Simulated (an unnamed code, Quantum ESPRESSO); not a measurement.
# 1T-SnSSe, 2 layers, AA stacking: the dipole at a withheld member of a series

How the rows were computed: Quantum ESPRESSO 7.5, PBE, GBRV ultrasoft. Cell and atoms are relaxed without a field with a D3(BJ) correction and then held. Sawtooth field with dipole correction, 17 Å of vacuum in the starting cell, Fermi-Dirac smearing of 0.002 Ry; bands along a path at each field. The series steps the field along the normal.

| field along the normal | dipole (e Å) |
| --- | --- |
| 0 V/Å | −0.036 |
| 0.05 V/Å | −0.002 |
| 0.1 V/Å | 0.033 |
| 0.2 V/Å | 0.102 |
| 0.3 V/Å | 0.171 |

One more run was made and is withheld. What is the dipole at 0.4 V/Å?

**Fit.** The rows at 0.2 V/Å and 0.3 V/Å give a slope of (0.171 − (0.102))/(0.3 − (0.2)) = 0.69, so a straight line gives 0.240 e Å. A parabola through these and the row at 0.1 V/Å gives 0.240 e Å.

**Check.** 0.241 e Å. The line misses by −0.001 and the parabola by −0.001 e Å. Both misses are under 5 % of the step from the nearer row.

Caveats: Ions are held; semilocal gaps are too small; in strong fields empty levels can belong to the vacuum; one stacking. Members without a usable value, or on the other side of zero field or charge, are not listed.

Wall times in the study that this comes from, which may hold more runs than are used here (PBE, SnSeS, 6 atoms), all on 4 MPI ranks of Arm Neoverse V1, shared host:

| program | run | k-mesh | cutoff | runs | wall time |
| --- | --- | --- | --- | --- | --- |
| Quantum ESPRESSO's pw.x | SCF | 6×6×1 | 40 Ry | 11 | 49 to 88 s each |
| Quantum ESPRESSO's pp.x | post-processing | – | – | 11 | 1.2 to 1.3 s each |
| Quantum ESPRESSO's pw.x | bands at fixed density | – | 40 Ry | 11 | 75 to 79 s each |

Each time is that of one step. Some steps read the files of earlier runs, which need not all be listed here.
